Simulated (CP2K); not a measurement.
Consider formic acid monohydrate at its PBE geometry (Å).

```xyz
8

O     0.1360   -0.6430    1.2321
C     0.1536   -1.4064    0.1335
O     0.0463   -1.0042   -1.0167
O    -0.1288    1.6565   -0.2011
H     0.0189    0.3079    0.9458
H     0.2797   -2.4712    0.3985
H    -0.1375    1.0264   -0.9536
H    -0.3683    2.5340   -0.5385
```

Method: CP2K XAS_TDP, all-electron GAPW, PBEh(45%), aug-cc-pVDZ, TDA, no relativity.

**Question.** Predict the bright core excitations at the O K edge.

Leading lines: O1 530.20 eV, O3 527.56 eV and O4 530.18 eV. The leading line of an atom is its first one with 35 % of the strongest within 2.5 eV of its lowest line over the strength cut. 

The first six lines of each atom with a strength over 0.0015:

```
                                       atom  energy (eV)  states  strength, one atom
     O1 (bonded to C and H, gives 1 H bond)       530.20       1              0.0201
                                                  532.38       1              0.0074
                                                  533.17       1              0.0023
                                                  534.18       1              0.0070
                                                  534.79       1              0.0235
                                                  534.87       1              0.0061
           O3 (bonded to C, takes 1 H bond)       527.56       1              0.0387
                                                  531.38       1              0.0020
                                                  532.61       1              0.0018
                                                  532.92       1              0.0020
                                                  533.50       1              0.0044
                                                  534.19       1              0.0031
O4 (bonded to 2 H, gives 1 H bond, takes 1)       530.18       1              0.0141
                                                  532.09       1              0.0258
                                                  532.55       1              0.0076
                                                  533.39       1              0.0116
                                                  533.95       1              0.0039
                                                  534.29       1              0.0061
```

Lines are vertical, at one geometry, with no vibrational structure. Without a correction of the core level, line positions, and the gaps between valence and Rydberg lines, follow the share of exact exchange. At this level such K lines come out 3 to 6 eV under measured ones. These values hold no scalar relativity, about 0.4 eV for O 1s. Rydberg lines, and the discretised continuum above threshold, depend on the basis and the box. This is one low-energy arrangement of the cluster, relaxed without a dispersion correction; others exist.

Run time: 71 s on 2 threads of Arm Neoverse V1, shared host (CP2K, core-level spectrum, PBEh(45%), all-electron, CH4O3, 8 atoms, basis aug-cc-pVDZ).

[Banner, clock and machine lines of the logs are left out without a mark of their own.]

[Logs are printed without paths, hosts, clocks, repeated set-up lines and the standing remarks that a program may print on its own settings, such as how far it seeks lower states.]

[Hosts, paths, dates, database ids (printed as entryN), source tags and the programs' standing remarks are cut or masked in the printed files.]
